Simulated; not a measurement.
# Simulated STM of Pb(533)

Wanted: filled- and empty-state images of Pb(533).

Method: plane-wave DFT, PBE-D3(BJ), built-in PAW, in the first sound run; inputs show where later runs differ.

This is a report of a sequence of runs, with most program output left out.

## Step 1: The starting structure

The cell holds 11 atoms: 11 Pb. Its edges and angles: a = 3.500 Å, b = 11.609 Å, c = 24.549 Å, α = 90.0°, β = 90.0°, γ = 98.7°. Vacuum lies along c.

## Step 2: Relaxation

The structure is relaxed first, because levels and dipoles at a surface follow the positions of the outer atoms.

File input.yaml:

```yaml
crystal:
  lattice:
    - [3.50017857, 0.0, 0.0]
    - [-1.75008928, 11.47610289, 0.0]
    - [0.0, 0.0, 24.5486792315]
  atoms:
    - { symbol: Pb, position: [0.11627907, 0.23255814, 0.3462508072] }
    - { symbol: Pb, position: [0.48837209, 0.97674419, 0.3770006458] }
    - { symbol: Pb, position: [0.86046512, 0.72093023, 0.4077504843] }
    - { symbol: Pb, position: [0.23255814, 0.46511628, 0.4385003229] }
    - { symbol: Pb, position: [0.60465116, 0.20930233, 0.4692501614] }
    - { symbol: Pb, position: [0.97674419, 0.95348837, 0.5] }
    - { symbol: Pb, position: [0.34883721, 0.69767442, 0.5307498386] }
    - { symbol: Pb, position: [0.72093023, 0.44186047, 0.5614996771] }
    - { symbol: Pb, position: [0.09302326, 0.18604651, 0.5922495157] }
    - { symbol: Pb, position: [0.46511628, 0.93023256, 0.6229993542] }
    - { symbol: Pb, position: [0.8372093, 0.6744186, 0.6537491928] }
kpoints:
  mp_grid: { grid: [8, 3, 1] }
hamiltonian:
  xc: pbe
  dispersion: d3bj
scf:
  occupations: { method: fermi_dirac, width: 0.1 }
  convergence: { dr2_threshold: 1.0e-08 }
efield:
  axis: 3
  dipole_correction: true
  ramp_position: 0.97
  ramp_width: 0.06
relax:
  f_tol: 0.015
  max_steps: 90
  constraints: [{ sites: [0, 1, 2] }]
output:
  write_potential: true
  write_density: true
  volumetric_format: npy
```

The run is started by

```bash
> dft run input.yaml --threads 4 --pin off --max-ram 6144MiB --backend cpu --events-out ev --progress --plain --runs-dir out
```

Run time: 1.8 min. Hardware: 4 threads of Intel Xeon 6975P-C (Granite Rapids), shared host; peak memory 2.3 GiB.

Step by step:

```
step  energy less that of the first step (eV)  largest force component (eV/Å)
   1                                   0.0000                          0.2100
   2                                  -0.0275                          0.0838
   3                                  -0.0366                          0.0460
   4                                  -0.0259                          0.1485
   5                                  -0.0372                          0.0349
   6                                  -0.0359                          0.0365
   7                                  -0.0378                          0.0066
```

Relaxation steps 4, 6 were tried and not accepted.

The atoms that moved most (Å):

```
atom      dx      dy      dz  length
Pb11  -0.008  -0.009  -0.226   0.226
 Pb9   0.005  -0.143  -0.091   0.169
Pb10  -0.005  -0.125  -0.043   0.132
 Pb7   0.005  -0.090  -0.077   0.119
 Pb8   0.017  -0.085  -0.037   0.094
 Pb4  -0.008  -0.030  -0.069   0.075
 Pb6  -0.003  -0.048  -0.037   0.061
 Pb5  -0.011  -0.020  -0.039   0.045
```

This step gave:

| Quantity | Value |
| --- | --- |
| energy at zero smearing | -130971.9870 eV |
| work function, upper face | 3.764 eV |
| work function, lower face | 3.744 eV |
| dipole along the normal | -0.004504 e·Å |
| step between the vacuum levels | 0.02029 eV |

The relaxation took 7 steps and lowered the energy by 0.038 eV; the largest force on the free atoms ends at 0.0066 eV/Å.

The work function of the upper face is 3.76 eV.

## Step 3: Images and spectra

This step: plane-wave DFT, PBE-D3(BJ), built-in PAW; Tersoff-Hamann images.

In the Tersoff-Hamann model the current follows the density of the states between the Fermi level and the bias, at the tip's place. That density is a faint tail, so the mesh is dense, empty bands are added and converged tightly, and narrow windows give the spectrum.

File input.yaml:

```yaml
crystal:
  lattice:
    - [3.50017857, -8.0e-10, 0.0]
    - [-1.7500892825, 11.4761028904, 0.0]
    - [0.0, 0.0, 24.5486792315]
  atoms:
    - { symbol: Pb, position: [0.11627907, 0.23255814, 0.3462508072] }
    - { symbol: Pb, position: [0.488372095, 0.97674419, 0.3770006458] }
    - { symbol: Pb, position: [0.860465115, 0.72093023, 0.4077504843] }
    - { symbol: Pb, position: [0.2290404239, 0.4624856642, 0.4357074085] }
    - { symbol: Pb, position: [0.6006035298, 0.2075880147, 0.4676810076] }
    - { symbol: Pb, position: [0.9737013555, 0.9492921193, 0.4984808469] }
    - { symbol: Pb, position: [0.3463680033, 0.6898023695, 0.5276049409] }
    - { symbol: Pb, position: [0.7221491795, 0.4344628304, 0.5599723329] }
    - { symbol: Pb, position: [0.0882822543, 0.1736135143, 0.5885388251] }
    - { symbol: Pb, position: [0.4581787741, 0.9193743519, 0.6212636525] }
    - { symbol: Pb, position: [0.8343985046, 0.6736252219, 0.6445537337] }
kpoints:
  mp_grid: { grid: [18, 6, 1] }
hamiltonian:
  xc: pbe
  dispersion: d3bj
scf:
  occupations: { method: fermi_dirac, width: 0.05 }
  convergence: { dr2_threshold: 1.0e-09 }
  n_extra_bands: 23
efield:
  axis: 3
  dipole_correction: true
  ramp_position: 0.97
  ramp_width: 0.06
output:
  band_densities:
    - { e_range: [-0.2, 0] }
    - { e_range: [-0.7, 0] }
    - { e_range: [-1.5, 0] }
    - { e_range: [0, 0.2] }
    - { e_range: [0, 0.7] }
    - { e_range: [0, 1.5] }
    - { e_range: [-2.0, -1.8] }
    - { e_range: [-1.8, -1.6] }
    - { e_range: [-1.6, -1.4] }
    - { e_range: [-1.4, -1.2] }
    - { e_range: [-1.2, -1.0] }
    - { e_range: [-1.0, -0.8] }
    - { e_range: [-0.8, -0.6] }
    - { e_range: [-0.6, -0.4] }
    - { e_range: [-0.4, -0.2] }
    - { e_range: [0.2, 0.4] }
    - { e_range: [0.4, 0.6] }
    - { e_range: [0.6, 0.8] }
    - { e_range: [0.8, 1.0] }
    - { e_range: [1.0, 1.2] }
    - { e_range: [1.2, 1.4] }
    - { e_range: [1.4, 1.6] }
    - { e_range: [1.6, 1.8] }
    - { e_range: [1.8, 2.0] }
  band_residual_tolerance: 0.0001
  dos: { projected: true, e_range: [-5, 4] }
  write_potential: true
  write_density: true
  volumetric_format: npy
```

The job ended after 1.8 min (4 threads; peak memory 4.6 GiB; 7.2 min of CPU time).

This step gave:

| Property | Result |
| --- | --- |
| energy at zero smearing | -130971.9546 eV |
| work function, upper face | 3.798 eV |
| work function, lower face | 3.771 eV |
| dipole along the normal | -0.005944 e·Å |
| decay constant at -0.2 V | 1.022 Å⁻¹ |
| decay constant at -0.7 V | 1.054 Å⁻¹ |
| decay constant at -1.5 V | 1.079 Å⁻¹ |
| decay constant at +0.2 V | 1.051 Å⁻¹ |
| decay constant at +0.7 V | 0.9750 Å⁻¹ |
| decay constant at +1.5 V | 0.9467 Å⁻¹ |
| step between the vacuum levels | 0.02678 eV |

Tip height over the top atom over a1 and a2. Constant current at the density 1.586e-05 e/Å^3, sample bias +0.2 V.

Ten even steps from '_' (2.61 Å) to '@' (4.01 Å):
```
------------------------------------------------
----==========================================--
================================================
++++++++++++++++++++++++++++++++++++++++++++++++
************************************************
%%%%%%%%%%%%%%%%%%%%%%%%%%%%%%%%%%%%%%%%%%%%%%%%
@@@@@@@@%%%%%%%%%%%%%%%%%%%%@@@@@@@@@@@@@@@@@@@@
@@@@@@@@@@@@@@@@@@@@@@@@@@@@@@@@@@@@@@@@@@@@@@@@
@@@@@@@@@@@@@@@@@@@@@@@@@@@@@@@@@@@@@@@@@@@@@@@@
@@@@@@@@@@@@@@@@@@@@@@@@@@@@@@@@@@@@@@@@@@@@@@@@
@@@@@@@@@@@@@@@@@@@@@@@@@@@@@@@@@@@@@@@@@@@@@@@@
%%%%%%%%%%%%%%%%%%%%%%%%%%%%%%%%%%%%%%%%%%%%%%%%
################################################
++++++++++++++++++++++++++++++++++++++++++++++++
------------------------------------------------
................................................
________________________________________________
________________________________________________
________________________________________________
................................................
................................................
::::::::::::::::::::::::::::::::::::::::::::::::
::::::::::::::::::::::::::::::::::::::::::::::::
::::::::::::::::::::::::::::::::::::::::::::::::
::::::::::::::::------------------------------::
------------------------------------------------
------------------------------------------------
```
Columns: a1 from 0 to 0.958; rows upwards: a2 from 0 to 0.975.

Tip height over the top atom over a1 and a2. Constant current at the density 1.042e-04 e/Å^3, sample bias +0.7 V.

Values in Å, 12 rows by 16 columns, each cell a mean:
```
3.10 3.11 3.12 3.13 3.15 3.16 3.17 3.17 3.17 3.17 3.16 3.15 3.13 3.12 3.11 3.10
3.35 3.35 3.35 3.35 3.35 3.35 3.35 3.35 3.35 3.35 3.35 3.35 3.35 3.35 3.35 3.35
3.71 3.70 3.69 3.68 3.67 3.67 3.67 3.67 3.67 3.68 3.69 3.70 3.71 3.72 3.72 3.72
4.00 3.99 3.98 3.97 3.96 3.95 3.96 3.96 3.97 3.98 3.99 4.00 4.01 4.01 4.01 4.01
4.04 4.03 4.02 4.01 4.00 4.00 4.01 4.01 4.02 4.03 4.04 4.05 4.06 4.06 4.05 4.05
3.80 3.79 3.78 3.77 3.77 3.77 3.78 3.78 3.80 3.81 3.82 3.82 3.82 3.82 3.82 3.81
3.24 3.23 3.22 3.22 3.22 3.22 3.23 3.24 3.26 3.27 3.28 3.28 3.28 3.28 3.27 3.26
2.57 2.57 2.56 2.56 2.56 2.57 2.57 2.57 2.58 2.58 2.58 2.58 2.58 2.58 2.58 2.57
2.46 2.46 2.47 2.46 2.46 2.45 2.44 2.43 2.42 2.41 2.41 2.41 2.42 2.43 2.44 2.45
2.56 2.56 2.56 2.56 2.55 2.54 2.53 2.52 2.52 2.51 2.51 2.52 2.52 2.53 2.54 2.55
2.67 2.67 2.67 2.67 2.68 2.68 2.68 2.68 2.68 2.68 2.68 2.68 2.68 2.67 2.67 2.67
2.89 2.89 2.90 2.91 2.93 2.94 2.96 2.97 2.97 2.97 2.96 2.95 2.93 2.92 2.90 2.89
```
Columns: a1 from 0 to 0.958; rows upwards: a2 from 0 to 0.975.

Tip height over the top atom over a1 and a2. Constant current at the density 2.321e-05 e/Å^3, sample bias -0.2 V.

Ten even steps from '_' (2.25 Å) to '@' (3.88 Å):
```
%%%%%%%%%%%%%%%%%%%%%%%%%%%%%%%%%%%%%%%%%%%%%%%%
%%%%%%%%%%%%%%%%%%%%%%%%%%%%%%%%%%%%%%%%%%%%%%%%
@@@@@@@@@@@@@@@@@@@@@@@@@@@@@@@@@@@@@@@@@@@@@@@@
@@@@@@@@@@@@@@@@@@@@@@@@@@@@@@@@@@@@@@@@@@@@@@@@
@@@@@@@@@@@@@@@@@@@@@@@@@@@@@@@@@@@@@@@@@@@@@@@@
@@@@@@@@@@@@@@@@@@@@@@@@@@@@@@@@@@@@@@@@@@@@@@@@
@@@@@@@@@@@@@@@@@@@@@@@@@@@@@@@@@@@@@@@@@@@@@@@@
@@@@@@@@@@@@@@@@@@@@@@@@@@@@@@@@@@@@@@@@@@@@@@@@
@@@@@@@@@@@@@@@@@@@@@@@@@@@@@@@@@@@@@@@@@@@@@@@@
@@@@@@@@@@%%%%%%%%%%%%%%@@@@@@@@@@@@@@@@@@@@@@@@
%%%%%%%%%%%%%%%%%%%%%%%%%%%%%%%%%%%%%%%%%%%%%%%%
################################################
++++++++++++++++++++++++++++++****************++
==------------------------======================
..............................::::::::::::::....
________________________________________________
________________________________________________
..................____________________________..
::::::::::::::::::::::::................::::::::
------------------------------------------------
================================================
================================================
++++++++++++++++++++++++++++++++++++++++++++++++
************************************************
******######################################****
################################################
%%%%%%%%%%%%%%%%%%%%%%%%%%%%%%%%%%%%%%%%%%%%%%%%
```
Columns: a1 from 0 to 0.958; rows upwards: a2 from 0 to 0.975.

Tip height over the top atom over a1 and a2. Constant current at the density 9.239e-05 e/Å^3, sample bias -1.5 V.

Ten even steps from '0' (2.35 Å) to '9' (3.93 Å):
```
777777777777777777777777
777777777777777777777777
888888888888888888888888
888888888888888888888888
999999999999999999999999
999999999999999999999999
999999999999999999999999
999999999999999999999999
999999999999999999999999
999999988999999999999999
888888888888888888888888
777777777777777777777777
666666666666666666666666
444444444444445555555544
222222222222333333333333
111000001111111111111111
000000000000000000000000
000000000000000000000000
000000000000000000000000
111111111111111111111111
222222222222222222222222
333333333333333333333333
344433333333333333333333
444444444444444444444444
555555555555555555555555
666666666666666666666666
666666666666766666666666
```
Columns: a1 from 0 to 0.958; rows upwards: a2 from 0 to 0.975.

Density over a1 and a2. Constant height 3.5 Å over the top atom, sample bias -0.7 V.

Ten even steps from '0' (0.08 × 1e-4 e/Å³) to '9' (2.03 × 1e-4 e/Å³):
```
333333334444444443333333
444444444444444444444444
555555555555555555555555
666666666666666666666666
777777777777777777777777
888888887777888888888998
999988888888888999999999
999888888888888999999999
888777777777778888899988
666666555556666677777777
444444444444444455555555
322222222222233333333333
111111111111111111111111
000000000000000000000000
000000000000000000000000
000000000000000000000000
000000000000000000000000
000000000000000000000000
000000000000000000000000
000000000000000000000000
000000000000000000000000
000000000000000000000000
111111111111111111111111
111111111111111111111111
222222222222222222222222
222222222222222222222222
333333333333333333333333
```
Columns: a1 from 0 to 0.958; rows upwards: a2 from 0 to 0.975.

Local density of states 4 A over the top atom against energy, zero at the Fermi level; values in e/(Å³ eV):

```
energy (eV)  mean over the cell  over Pb (atom 11)
      -1.90              6.9e-6             2.3e-5
      -1.70              6.2e-6             2.1e-5
      -1.50              4.7e-6             1.6e-5
      -1.30              1.0e-5             3.3e-5
      -1.10              3.7e-6             1.2e-5
      -0.90              4.0e-6             1.3e-5
      -0.70              1.2e-5             3.3e-5
      -0.50              1.6e-5             5.1e-5
      -0.30              6.7e-5             1.4e-4
      -0.10              4.2e-5             8.3e-5
       0.10              2.8e-5             8.1e-5
       0.30              6.3e-5             1.8e-4
       0.50              4.6e-5             1.4e-4
       0.70              7.3e-5             2.3e-4
       0.90              3.8e-5             1.1e-4
       1.10              7.6e-5             1.9e-4
       1.30              9.5e-5             2.7e-4
       1.50              1.2e-4             3.3e-4
       1.70              1.3e-4             3.1e-4
       1.90              1.4e-4             3.6e-4
```

States from -0.7 to 0 eV. Planar mean of the window's density against height over the top atom:

```
height over the top atom (Å)  planar mean of the window's density (e/Å³)
                        1.50                                     0.00366
                        1.75                                     0.00239
                        2.00                                     0.00151
                        2.25                                      9.4e-4
                        2.50                                      5.8e-4
                        2.75                                      3.5e-4
                        3.00                                      2.1e-4
                        3.25                                      1.3e-4
                        3.50                                      7.6e-5
                        3.75                                      4.5e-5
                        4.00                                      2.7e-5
                        4.25                                      1.6e-5
                        4.50                                      9.2e-6
                        4.75                                      5.4e-6
                        5.00                                      3.1e-6
                        5.25                                      1.8e-6
                        5.50                                      1.1e-6
                        5.75                                      6.2e-7
                        6.00                                      3.6e-7
                        6.25                                      2.1e-7
                        6.50                                      1.2e-7
                        6.75                                      7.2e-8
                        7.00                                      4.3e-8
```

Projected DOS per atom over height of the atomic layer and energy from the Fermi level. Layers: Pb Pb Pb Pb Pb Pb Pb Pb Pb Pb Pb from below.

Ten even steps from '0' (0.00 states/eV) to '9' (1.12 states/eV), each cell a mean:
```
46647974664
56667566665
55566465556
76678687667
78676767677
78665757786
97765547687
64543334546
94753235758
64643234646
77744544667
54343334335
54444345445
56565646555
78778787687
45677687665
23444444433
11122322211
00001110000
00000000000
00000000000
00000000000
```
Columns: height of the atomic layer (Å) from 8.5 to 15.8 (not evenly spaced); rows upwards: energy from the Fermi level (eV) from -4.97 to 3.92.

Band density in the ca plane at fractional y = 0.674, with atoms of Pb within 0.2 Å of it.

Ten even steps from '0' (0.00 × 1e-3 Å⁻³) to '9' (8.63 × 1e-3 Å⁻³), each cell a mean:
```
00000000135762126963211223463476254210000000
00000000135852226974211123463699354210000000
00000000124763137863222223454233254210000000
00000000123554345542233443334333443100000000
00000000112344333322343354222344432100000000
00000000112333222112330254211234432100000000
00000000112333322212332354212234432100000000
00000000123454334432333454333344442100000000
00000000124663236753223333354222353210000000
```
Columns run along c (16.0 Å, from fractional 0.20 to 0.85 of the cell), rows up along a (3.5 Å). Atoms in or near the plane, at fractional coordinates: Pb at (0.53, 0.35), Pb at (0.64, 0.83).

Band density in the ca plane at fractional y = 0.674, with atoms of Pb within 0.2 Å of it.

Ten steps, logarithmic in the rise over the least value, from '0' (0.00 × 1e-2 Å⁻³) to '9' (4.05 × 1e-2 Å⁻³), each cell a mean:
```
00000123467886668887667777887899788653210000
00000123567886778887666777897999788653210000
00000123467887668887777777888777788653210000
00000123456787778777787787788777887643210000
00000123456777777667877777777777776543210000
00000123456677766667876777666677776542110000
00000123456777776667877777766777776543110000
00000123456777777777887787777777877543210000
00000123467887678877777777888666887653210000
```
Columns run along c (16.0 Å, from fractional 0.20 to 0.85 of the cell), rows up along a (3.5 Å). Atoms in or near the plane, at fractional coordinates: Pb at (0.53, 0.35), Pb at (0.64, 0.83).

Band density in the ca plane at fractional y = 0.674, with atoms of Pb within 0.2 Å of it.

Values in units of 1e-2 Å⁻³, 5 rows by 16 columns, each cell a mean:
```
0.0 0.0 0.2 1.2 2.8 2.0 3.1 2.1 2.3 3.3 3.3 4.4 3.1 0.5 0.0 0.0
0.0 0.0 0.1 1.0 2.9 2.3 3.0 2.7 2.9 3.2 2.7 3.0 2.7 0.4 0.0 0.0
0.0 0.0 0.1 0.7 2.2 2.6 2.2 3.2 2.9 2.8 2.8 3.2 1.6 0.3 0.0 0.0
0.0 0.0 0.1 0.6 1.9 2.4 2.0 3.1 2.8 2.6 2.5 3.0 1.4 0.3 0.0 0.0
0.0 0.0 0.1 0.9 2.7 2.7 2.7 3.1 3.1 3.1 2.8 2.9 2.3 0.4 0.0 0.0
```
Columns run along c (16.0 Å, from fractional 0.20 to 0.85 of the cell), rows up along a (3.5 Å). Atoms in or near the plane, at fractional coordinates: Pb at (0.53, 0.35), Pb at (0.64, 0.83).

By hand: a state at energy E under a flat barrier decays with κ = 0.512 √(barrier in eV) Å⁻¹. For the window at +0.2 V the mean barrier is 3.80 − (+0.10) = 3.70 eV, so κ = 0.99 Å⁻¹ for states at the zone centre; the fit gives 1.05 Å⁻¹. It is larger, as for states with momentum along the surface, which decay faster.

Over the biases and setpoints the corrugation runs from 1.4 to 1.7 Å.

[end of part 1 of 2]

[Logs are printed without paths, hosts, clocks, repeated set-up lines and the standing remarks that a program may print on its own settings, such as how far it seeks lower states.]

[Hosts, paths, dates, database ids (printed as entryN), source tags and the programs' standing remarks are cut or masked in the printed files.]
